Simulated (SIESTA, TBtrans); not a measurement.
# Transport through 9 atomic layers of GaAs(001), As-terminated, between Ag(100) leads (relaxed at zero bias, lead layers held), part 2 of 3

Which level of theory is enough for the transmission of 9 atomic layers of GaAs(001), As-terminated, between Ag(100) leads (relaxed at zero bias, lead layers held)? The current runs along the third cell vector; the first and last atoms are layers of the leads.

SIESTA 5.4.2 and TBtrans 5.4.2; PBE, numerical atomic orbitals (DZP), PseudoDojo norm-conserving files converted to PSML; other levels are named step by step (the session's first sound run).

So far. Step 2 (Relaxing the channel): The path lists 4 of the run's 5 geometries; the energy of the last one is missing from the table. From the first geometry to the last the energy changes by -0.149 eV. Step 3 (The electrode): SIESTA lists orbital radii in bohr. The longest on the lead's atoms, 6.90 bohr, is 3.65 Å, so two such orbitals overlap up to 7.30 Å; the nearest atoms of layers two apart are 10.58 Å apart. The projectors of the pseudopotentials let the Hamiltonian reach a little farther than the overlap.

## (4) Self-consistent junction, 0 V, case PBE, DZP, periodic

This step: PBE, numerical atomic orbitals (DZP), PseudoDojo norm-conserving files converted to PSML; periodic run of the junction (SIESTA 5.4.2).

System of this step: 9 atomic layers of GaAs(001), As-terminated, between Ag(100) leads as built, then relaxed. The cell holds 35 atoms: 26 Ag, 5 As and 4 Ga. Cell: a = 4.150 Å, b = 4.150 Å, c = 39.703 Å, α = 90.0°, β = 90.0°, γ = 90.0°. Regions: left electrode layer, 8 atoms (8 Ag); scattering region, 19 atoms (10 Ag, 5 As and 4 Ga); right electrode layer, 8 atoms (8 Ag). The structure's axis is c.

The junction runs as a periodic cell, and its Hamiltonian is saved for the transmission.

The input, DEV.fdf:

```
SystemLabel DEV
NumberOfAtoms 35
NumberOfSpecies 3
%block ChemicalSpeciesLabel
  1 47 Ag
  2 33 As
  3 31 Ga
%endblock ChemicalSpeciesLabel
LatticeConstant 1.0 Ang
%block LatticeVectors
  4.150000 0.000000 0.000000
  0.000000 4.150000 0.000000
  0.000000 0.000000 39.703082
%endblock LatticeVectors
AtomicCoordinatesFormat Ang
%block AtomicCoordinatesAndAtomicSpecies
  0.000000 0.000000 1.037500 1
  2.075000 2.075000 1.037500 1
  2.075000 0.000000 3.112500 1
  0.000000 2.075000 3.112500 1
  0.000000 0.000000 5.187500 1
  2.075000 2.075000 5.187500 1
  2.075000 0.000000 7.262500 1
  0.000000 2.075000 7.262500 1
  -0.000000 0.000000 9.320319 1
  2.075000 2.075000 9.309008 1
  2.075000 -0.000000 11.258139 1
  -0.000000 2.075000 11.506961 1
  0.000000 0.000000 13.202683 2
  2.075000 0.000000 14.638949 3
  2.075000 2.075000 16.022402 2
  -0.000000 2.075000 17.415774 3
  0.000000 0.000000 18.814903 2
  2.075000 0.000000 20.212762 3
  2.075000 2.075000 21.605146 2
  0.000000 2.075000 22.988781 3
  0.000000 -0.000000 24.428577 2
  2.075000 0.000000 26.121981 1
  -0.000000 2.075000 26.372384 1
  -0.000000 -0.000000 28.312699 1
  2.075000 2.075000 28.323660 1
  2.075000 0.000000 30.373120 1
  0.000000 2.075000 30.379713 1
  0.000000 0.000000 32.440582 1
  2.075000 2.075000 32.440582 1
  2.075000 0.000000 34.515582 1
  0.000000 2.075000 34.515582 1
  0.000000 0.000000 36.590582 1
  2.075000 2.075000 36.590582 1
  2.075000 0.000000 38.665582 1
  0.000000 2.075000 38.665582 1
%endblock AtomicCoordinatesAndAtomicSpecies
XC.Functional GGA
XC.Authors PBE
PAO.BasisSize DZP
PAO.EnergyShift 0.01 Ry
PAO.SplitNorm 0.15
Mesh.Cutoff 300 Ry
ElectronicTemperature 300 K
Spin non-polarized
MaxSCFIterations 200
SCF.MustConverge true
SCF.DM.Tolerance 0.0001
SCF.H.Tolerance 0.001 eV
SCF.Mixer.Method Pulay
SCF.Mixer.Weight 0.05
SCF.Mixer.History 10
WriteMullikenPop 1
%block kgrid.MonkhorstPack
  6 0 0 0.0
  0 6 0 0.0
  0 0 2 0.0
%endblock kgrid.MonkhorstPack
%block TS.Elecs
  Left
  Right
%endblock TS.Elecs
%block TS.Elec.Left
  HS ELEC.TSHS
  DM-init bulk
  chemical-potential Left
  semi-inf-direction -A3
  electrode-position 1
  bulk true
  Eta 0.0001 eV
  Out-of-core true
  tbt.Out-of-core false
%endblock TS.Elec.Left
%block TS.Elec.Right
  HS ELEC.TSHS
  DM-init bulk
  chemical-potential Right
  semi-inf-direction +A3
  electrode-position end -1
  bulk true
  Eta 0.0001 eV
  Out-of-core true
  tbt.Out-of-core false
%endblock TS.Elec.Right
%block TS.ChemPots
  Left
  Right
%endblock TS.ChemPots
%block TS.ChemPot.Left
  mu V/2
  contour.eq
    begin
      C-Left
      T-Left
    end
%endblock TS.ChemPot.Left
%block TS.Contour.C-Left
  part circle
  from -110.0 eV + V/2 to -10 kT + V/2
  points 40
  method g-legendre
%endblock TS.Contour.C-Left
%block TS.Contour.T-Left
  part tail
  from prev to inf
  points 10
  method g-fermi
%endblock TS.Contour.T-Left
%block TS.ChemPot.Right
  mu -V/2
  contour.eq
    begin
      C-Right
      T-Right
    end
%endblock TS.ChemPot.Right
%block TS.Contour.C-Right
  part circle
  from -110.0 eV - V/2 to -10 kT - V/2
  points 40
  method g-legendre
%endblock TS.Contour.C-Right
%block TS.Contour.T-Right
  part tail
  from prev to inf
  points 10
  method g-fermi
%endblock TS.Contour.T-Right
TS.Elecs.Neglect.Principal true
TS.Contours.Eq.Pole 2.5 eV
%block TS.Contours.nEq
  neq
%endblock TS.Contours.nEq
%block TS.Contour.nEq.neq
  part line
  from -|V|/2 - 5 kT to |V|/2 + 5 kT
  delta 0.02 eV
  method mid-rule
%endblock TS.Contour.nEq.neq
Diag.ParallelOverK true
SaveElectrostaticPotential true
DM.UseSaveDM true
SolutionMethod diagon
TS.HS.Save true
```

Command:

```console
$ OMP_NUM_THREADS=1 mpirun -n 4 siesta DEV.fdf > periodic.scf0.out
```

The log of the run:

```text
[set-up: chosen lines alone; mixer, timer, moment and ruler lines and repeats of a warning are left out throughout]
                           *  WELCOME TO SIESTA  *
reinit: Reading from file DEV.fdf
reinit: System Label: DEV
Semicore shell(s) with  8 electrons included in the valence for Ag
Semicore shell(s) with 10 electrons included in the valence for As
Semicore shell(s) with 10 electrons included in the valence for Ga
# WARNING: This information might be incomplete!
siesta: System type = bulk
initatomlists: Number of atoms, orbitals, and projectors:     35   656   630
redata: Spin configuration                          = none
redata: Mesh Cutoff                                 =   300.0000 Ry
redata: Max. number of SCF Iter                     =      200
Total number of electrons:   621.000000
siesta: k-grid: Number of k-points = 46
Attempting to read DM from file... Failed...
InitMesh: MESH = 48 x 48 x 432 = 995328
InitMesh: Mesh cutoff (required, used) =   300.000   327.206 Ry
[...]
iscf     Eharris(eV)        E_KS(eV)     FreeEng(eV)     dDmax    Ef(eV) dHmax(eV)
   scf:    1  -129492.557302  -131434.333115  -131434.363507  1.301702 -1.031154198.171090
   scf:    2   -69323.442776  -113674.451122  -113674.522036  3.179636 -0.716037892.194133
   scf:    3  -130540.658449  -132249.363431  -132249.394544  3.383335 -1.604923 67.694474
   scf:    4  -132348.488957  -132322.406586  -132322.435721  0.119918 -1.645570 18.032774
   scf:    5  -132343.238186  -132338.369440  -132338.393398  0.142688 -1.835344 25.323639
   scf:    6  -132371.792623  -132360.117526  -132360.146098  0.130018 -1.993111 10.003540
   scf:    7  -132404.663050  -132387.696842  -132387.716945  0.356192 -2.396863  7.180288
   scf:    8  -132392.842031  -132391.021998  -132391.036950  0.099679 -2.501080  2.629248
   scf:    9  -132390.309624  -132391.116681  -132391.131720  0.072648 -2.577989  4.356294
   scf:   10  -132391.528788  -132391.334738  -132391.349941  0.009406 -2.580143  3.664565
   scf:   11  -132390.491111  -132391.496617  -132391.512132  0.040060 -2.631737  3.631712
   scf:   12  -132391.809581  -132391.738754  -132391.754109  0.013115 -2.622441  1.212096
   scf:   13  -132391.740272  -132391.755985  -132391.771295  0.005267 -2.623726  0.371094
   scf:   14  -132391.723572  -132391.749382  -132391.764820  0.015485 -2.641774  0.971920
   scf:   15  -132391.772935  -132391.774813  -132391.790370  0.003957 -2.650776  0.190309
   scf:   16  -132391.776486  -132391.775862  -132391.791447  0.002977 -2.654210  0.113149
   scf:   17  -132391.775265  -132391.776073  -132391.791678  0.004139 -2.661243  0.124629
   scf:   18  -132391.776751  -132391.776726  -132391.792345  0.000408 -2.662001  0.050647
   scf:   19  -132391.776958  -132391.776882  -132391.792513  0.002164 -2.663399  0.015074
   scf:   20  -132391.776908  -132391.776896  -132391.792525  0.000153 -2.663768  0.011467
   scf:   21  -132391.776932  -132391.776915  -132391.792541  0.000377 -2.664444  0.010540
   scf:   22  -132391.776940  -132391.776928  -132391.792553  0.000361 -2.664828  0.009375
   scf:   23  -132391.776950  -132391.776939  -132391.792564  0.000429 -2.665190  0.006436
   scf:   24  -132391.776955  -132391.776947  -132391.792572  0.000409 -2.665405  0.003861
   scf:   25  -132391.776953  -132391.776950  -132391.792575  0.000362 -2.665652  0.002456
   scf:   26  -132391.776951  -132391.776951  -132391.792575  0.000098 -2.665742  0.001315
   scf:   27  -132391.776953  -132391.776952  -132391.792576  0.000199 -2.665984  0.000871
   scf:   28  -132391.776952  -132391.776952  -132391.792576  0.000044 -2.666024  0.000955
SCF Convergence by DM+H criterion
max |DM_out - DM_in|         :     0.0000443350
max |H_out - H_in|      (eV) :     0.0009546838
SCF cycle converged after 28 iterations
[...]
siesta: E_KS(eV) =          -132391.7770
[...]
Max    0.155832    constrained
[...]
siesta: Final energy (eV):
siesta:  Band Struct. =  -18842.936265
siesta:       Kinetic =   54695.533246
siesta:       Hartree =  125972.280504
siesta:         Edftu =       0.000000
siesta:       Eso     =       0.000000
siesta:    Ext. field =       0.000000
siesta:         Exch. =  -20712.172482
siesta:         Corr. =   -1180.454365
siesta:     Bulk bias =       0.000000
siesta:   Exch.-corr. =  -21892.626847
siesta:  Ion-electron = -308120.836391
siesta:       Ion-ion =   16953.872537
siesta:       Ekinion =       0.000000
siesta: D3 dispersion =       0.000000
siesta:         Total = -132391.776952
siesta:         Fermi =      -2.666024
[...]
WARNING: BASIS_ENTHALPY and BASIS_HARRIS_ENTHALPY files are deprecated. They will be removed in future releases.
[...]
Job completed
Job completed
```

The job ended after 8.1 min (4 MPI ranks of Arm Neoverse V1, shared host; peak memory 1.6 GiB).

This step gave:

| Quantity | Value |
| --- | --- |
| free energy | -132391.7926 eV |
| Fermi energy | -2.666 eV |
| orbitals | 656 |
| lead step | -0.003410 eV |

This run is periodic; the leads' self-energies come in only at the next step. Counted from each run's Fermi level, the end layer's on-site energies lie 0.0034 eV from those of the bulk electrode, a small step on average.

## (5) Transmission at zero bias, case PBE, DZP, periodic

This step: PBE, numerical atomic orbitals (DZP), PseudoDojo norm-conserving files converted to PSML; Hamiltonian of the periodic cell between leads' self-energies (TBtrans 5.4.2).

T(E) comes from the Green function of the saved Hamiltonian with both leads attached, energy by energy.

The input, TBT.fdf:

```
TS.Voltage 0 eV
TBT.HS DEV.TSHS
%block TBT.k
  12 0 0 0.0
  0 12 0 0.0
  0 0 1 0.0
%endblock TBT.k
%block TBT.Contour.line
  from -1.02 eV to 1.02 eV
  delta 0.04 eV
  method mid-rule
%endblock TBT.Contour.line
TBT.T.Bulk true
TBT.DOS.Gf true
TBT.T.Eig 0
TBT.Elecs.Eta 0.0001 eV
%include DEV.fdf
```

Command:

```console
$ OMP_NUM_THREADS=1 mpirun -n 4 tbtrans TBT.fdf > periodic.tbt0.out
```

The log of the run:

```text
[set-up: chosen lines alone; mixer, timer, moment and ruler lines and repeats of a warning are left out throughout]
                           *  WELCOME TO TBtrans  *
reinit: Reading from file TBT.fdf
reinit: System Label: DEV
tbt: Number of transport k-points = 74
tbt: Electronic temperature (reference)             =  300.0000 K
tbt: No applied bias
tbt:           >> Electrodes <<
tbt: >> Left
tbt:   Chemical shift                               =    0.000000 eV
tbt:   Electronic temperature                       =  300.000000 K
tbt:   Electrode self-energy imaginary Eta          =  0.1000E-03 eV
tbt: >> Right
tbt:   Chemical shift                               =    0.000000 eV
tbt:   Electronic temperature                       =  300.000000 K
tbt:   Electrode self-energy imaginary Eta          =  0.1000E-03 eV
ts:              >> TBtrans contour <<
 Left principal cell is perfect!
 Right principal cell is perfect!
Region (19): [A]-device
  [ 9 -- 27 ]
  [ 1 -- 8 ]
  [ 9 -- 14 ]
  [ 28 -- 35 ]
  [ 21 -- 27 ]
Region (4): [TRI] device region
tbt: [memory] sum of electrode and sparse: 13.661 MB
tbt: Estimated file size of DEV.TBT.nc: 9.497 MB
[...]
Currents (ensure entire Fermi function window):
Left -> Right, V [V] / I [A]:  0.00000     V /  0.00000     A
Left -> Right, V [V] / P [W]:  0.00000     V /  0.00000     W
```

Elapsed: 6.4 min, on 4 MPI ranks; peak memory 0.24 GiB.

This step gave:

| Quantity | Value |
| --- | --- |
| transmission at the Fermi level | 0.07146 |
| open channels of the lead | 1.840 |
| conductance | 0.07366 G₀ |
| conductance per area | 3.31e13 S/m² |

One spin. Transmission against energy, zero at the Fermi level:

```
energy (eV)  transmission
     -1.000         0.199
     -0.920         0.192
     -0.800         0.152
     -0.720         0.132
     -0.600         0.114
     -0.520         0.114
     -0.440        0.0975
     -0.320        0.0687
     -0.240        0.0894
     -0.160        0.0646
     -0.040        0.0687
      0.000        0.0715
      0.040        0.0809
      0.080        0.0880
      0.160        0.0837
      0.240        0.0746
      0.320        0.0829
      0.440        0.0954
      0.520         0.104
      0.600         0.115
      0.720         0.133
      0.800         0.146
      0.920         0.168
      1.000         0.186
```

At the mean Fermi level; k in fractions of b1, b2. Transmission by k, the first 40 of 74 rows:

```
      k1       k2    weight         t
 -0.4167        0   0.01389    0.3721
 -0.3333        0   0.01389    0.3258
   -0.25        0   0.01389    0.2341
 -0.1667        0   0.01389    0.0335
-0.08333        0   0.01389    0.3213
       0        0  0.006944    0.9971
     0.5        0  0.006944    0.3687
 -0.4167  0.08333   0.01389   0.07598
 -0.3333  0.08333   0.01389   0.07109
   -0.25  0.08333   0.01389   0.06778
 -0.1667  0.08333   0.01389   0.05555
-0.08333  0.08333   0.01389    0.1406
       0  0.08333   0.01389    0.3272
 0.08333  0.08333   0.01389    0.1406
  0.1667  0.08333   0.01389   0.05555
    0.25  0.08333   0.01389   0.06778
  0.3333  0.08333   0.01389   0.07109
  0.4167  0.08333   0.01389   0.07598
     0.5  0.08333   0.01389   0.07449
 -0.4167   0.1667   0.01389  0.003148
 -0.3333   0.1667   0.01389  0.006314
   -0.25   0.1667   0.01389  0.009795
 -0.1667   0.1667   0.01389   0.02313
-0.08333   0.1667   0.01389   0.05543
       0   0.1667   0.01389   0.03353
 0.08333   0.1667   0.01389   0.05543
  0.1667   0.1667   0.01389   0.02313
    0.25   0.1667   0.01389  0.009795
  0.3333   0.1667   0.01389  0.006314
  0.4167   0.1667   0.01389  0.003148
     0.5   0.1667   0.01389  0.004583
 -0.4167     0.25   0.01389  0.003291
 -0.3333     0.25   0.01389  0.002255
   -0.25     0.25   0.01389   9.39e-4
 -0.1667     0.25   0.01389  0.009752
-0.08333     0.25   0.01389   0.06749
       0     0.25   0.01389    0.2321
 0.08333     0.25   0.01389   0.06749
  0.1667     0.25   0.01389  0.009752
    0.25     0.25   0.01389   9.39e-4
```

Mulliken DOS an atom, one spin over height of the atomic layer and energy from the Fermi level.

Values in states/eV, 22 rows by 14 columns, each cell a mean:
```
0.1 0.1 0.1 0.1 0.1 0.0 0.0 0.0 0.1 0.1 0.1 0.1 0.1 0.1
0.1 0.1 0.1 0.1 0.1 0.0 0.0 0.0 0.1 0.1 0.1 0.1 0.1 0.1
0.1 0.1 0.1 0.1 0.1 0.0 0.0 0.0 0.1 0.1 0.1 0.1 0.1 0.1
0.1 0.1 0.1 0.1 0.1 0.0 0.0 0.0 0.1 0.1 0.1 0.1 0.1 0.1
0.1 0.1 0.1 0.1 0.0 0.0 0.0 0.0 0.1 0.7 6.1 1.0 0.2 0.1
0.1 0.1 0.1 0.1 0.0 0.0 0.0 0.0 0.0 0.1 0.1 0.1 0.1 0.1
0.1 0.1 0.1 0.1 0.0 0.0 0.0 0.0 0.0 0.1 0.1 0.1 0.1 0.1
0.1 0.1 0.2 0.1 0.0 0.0 0.0 0.0 0.0 0.1 0.2 0.1 0.1 0.2
0.1 0.1 0.2 0.1 0.0 0.0 0.0 0.0 0.0 0.1 0.2 0.1 0.1 0.1
0.1 0.1 0.2 0.1 0.1 0.0 0.0 0.0 0.1 0.1 0.2 0.1 0.1 0.1
0.1 0.1 0.2 0.1 0.1 0.0 0.0 0.0 0.1 0.1 0.2 0.1 0.1 0.1
0.1 0.1 0.1 0.1 0.1 0.0 0.0 0.0 0.1 0.1 0.1 0.1 0.1 0.1
0.1 0.1 0.2 0.1 0.1 0.0 0.0 0.0 0.1 0.1 0.2 0.1 0.1 0.1
0.1 0.2 0.3 0.1 0.1 0.0 0.0 0.0 0.1 0.1 0.3 0.2 0.1 0.1
0.1 0.2 0.3 0.1 0.1 0.1 0.1 0.1 0.1 0.1 0.3 0.2 0.1 0.1
0.1 0.2 0.3 0.1 0.1 0.1 0.1 0.1 0.1 0.1 0.3 0.2 0.1 0.1
0.1 0.1 0.2 0.1 0.1 0.0 0.1 0.0 0.1 0.1 0.2 0.1 0.1 0.1
0.1 0.1 0.2 0.1 0.1 0.0 0.0 0.0 0.1 0.1 0.2 0.1 0.1 0.1
0.1 0.1 0.2 0.1 0.1 0.0 0.1 0.0 0.1 0.1 0.2 0.1 0.1 0.1
0.1 0.1 0.3 0.1 0.1 0.1 0.1 0.1 0.1 0.1 0.3 0.1 0.1 0.1
0.1 0.2 0.3 0.1 0.1 0.1 0.1 0.1 0.1 0.1 0.3 0.2 0.1 0.1
0.1 0.1 0.3 0.1 0.1 0.1 0.1 0.1 0.1 0.1 0.3 0.1 0.1 0.1
```
Columns: height of the atomic layer (Å) from 9.31 to 30.4 (not evenly spaced); rows upwards: energy from the Fermi level (eV) from -1 to 1.

One spin. The open channels of the lead by energy, zero at the Fermi level:

```
energy (eV)  open channels of the lead
     -1.000                       1.53
     -0.920                       1.56
     -0.880                       1.56
     -0.800                       1.67
     -0.720                       1.67
     -0.640                       1.67
     -0.600                       1.67
     -0.520                       1.70
     -0.440                       1.76
     -0.360                       1.81
     -0.320                       1.81
     -0.240                       1.78
     -0.160                       1.84
     -0.120                       1.84
     -0.040                       1.84
      0.000                       1.84
      0.040                       1.84
      0.120                       1.78
      0.160                       1.78
      0.240                       1.87
      0.320                       1.92
      0.360                       1.98
      0.440                       1.87
      0.520                       1.92
      0.600                       1.92
      0.640                       1.92
      0.720                       1.92
      0.800                       1.98
      0.880                       1.98
      0.920                       1.92
      1.000                       1.92
```

One spin; device region. Density of states, device against energy, zero at the Fermi level; read off at these points:

```
energy (eV)  density of states, device (states/eV)
     -1.000                                   2.31
     -0.960                                   2.47
     -0.880                                   2.58
     -0.840                                   2.46
     -0.800                                   2.27
     -0.720                                   1.91
     -0.680                                   1.82
     -0.640                                   1.76
     -0.560                                   1.89
     -0.520                                   2.00
     -0.440                                   2.36
     -0.400                                   2.69
     -0.360                                   3.08
     -0.280                                   2.29
     -0.240                                   2.64
     -0.200                                   2.37
     -0.120                                   1.96
     -0.080                                   1.82
     -0.040                                   1.75
      0.000                                   1.72
      0.040                                   1.81
      0.080                                   1.89
      0.120                                   1.80
      0.200                                   1.61
      0.240                                   1.85
      0.280                                   2.00
      0.360                                   2.29
      0.400                                   1.73
      0.440                                   1.55
      0.520                                   1.83
      0.560                                   1.67
      0.600                                   21.6
      0.640                                   1.67
      0.680                                   1.66
      0.720                                   1.66
      0.800                                   1.66
      0.840                                   1.67
      0.880                                   1.67
      0.960                                   1.73
      1.000                                   1.75
```

The conductance is 0.0737 G0. By hand: With G0 = 2e²/h = 77.48 µS, G = 0.0737 × 77.48 µS = 5.71 µS, a resistance of 175 kΩ a cell. Per area that is a resistance of 0.0302 Ω µm².

## (6) The junction at zero bias, case basis SZP

This step: PBE, numerical atomic orbitals (SZP), PseudoDojo norm-conserving files converted to PSML; periodic run of the junction (SIESTA 5.4.2).

Changed here: basis SZP. A smaller basis is cheaper as a rule and a larger one more complete; the conductance shows what that is worth. The electrode was run again at this level first.

DEV.fdf: that of step 4 with these lines changed.

```diff
@@ -54,3 +54,3 @@
 XC.Authors PBE
-PAO.BasisSize DZP
+PAO.BasisSize SZP
 PAO.EnergyShift 0.01 Ry
```

Command:

```console
$ OMP_NUM_THREADS=1 mpirun -n 4 siesta DEV.fdf > szp.scf0.out
```

The log of the run:

```text
[...]
initatomlists: Number of atoms, orbitals, and projectors:     35   464   630
siesta: k-grid: Number of k-points = 46
Attempting to read DM from file... Failed...
InitMesh: MESH = 48 x 48 x 432 = 995328
[...]
iscf     Eharris(eV)        E_KS(eV)     FreeEng(eV)     dDmax    Ef(eV) dHmax(eV)
[...]
scf:   24  -132383.142488  -132383.142487  -132383.156564  0.000068 -2.713139  0.002537
   scf:   25  -132383.142485  -132383.142486  -132383.156565  0.000057 -2.713193  0.002397
   scf:   26  -132383.142487  -132383.142487  -132383.156566  0.000045 -2.713286  0.001326
   scf:   27  -132383.142487  -132383.142487  -132383.156566  0.000044 -2.713385  0.000987
[...]
SCF Convergence by DM+H criterion
max |DM_out - DM_in|         :     0.0000442284
max |H_out - H_in|      (eV) :     0.0009868578
SCF cycle converged after 27 iterations
siesta:         Total = -132383.142487
siesta:         Fermi =      -2.713385
Job completed
```

Wall time 3 min (4 MPI ranks); peak memory 1.3 GiB.

This step gave:

| Property | Result |
| --- | --- |
| free energy | -132383.1566 eV |
| Fermi energy | -2.713 eV |
| orbitals | 464 |
| lead step | -0.003636 eV |

Counted from each run's Fermi level, the end layer's on-site energies lie 0.0036 eV from those of the bulk electrode, a small step on average. The largest force on an atom between the electrode layers is 0.52 eV/Å.

(Continued in part 3 of 3.)

[Logs are printed without paths, hosts, clocks, repeated set-up lines and the standing remarks that a program may print on its own settings, such as how far it seeks lower states.]

[Hosts, paths, dates, database ids (printed as entryN), source tags and the programs' standing remarks are cut or masked in the printed files.]

[The hand estimate by Mott's formula is printed only where it lies within 25 % of the full integral.]
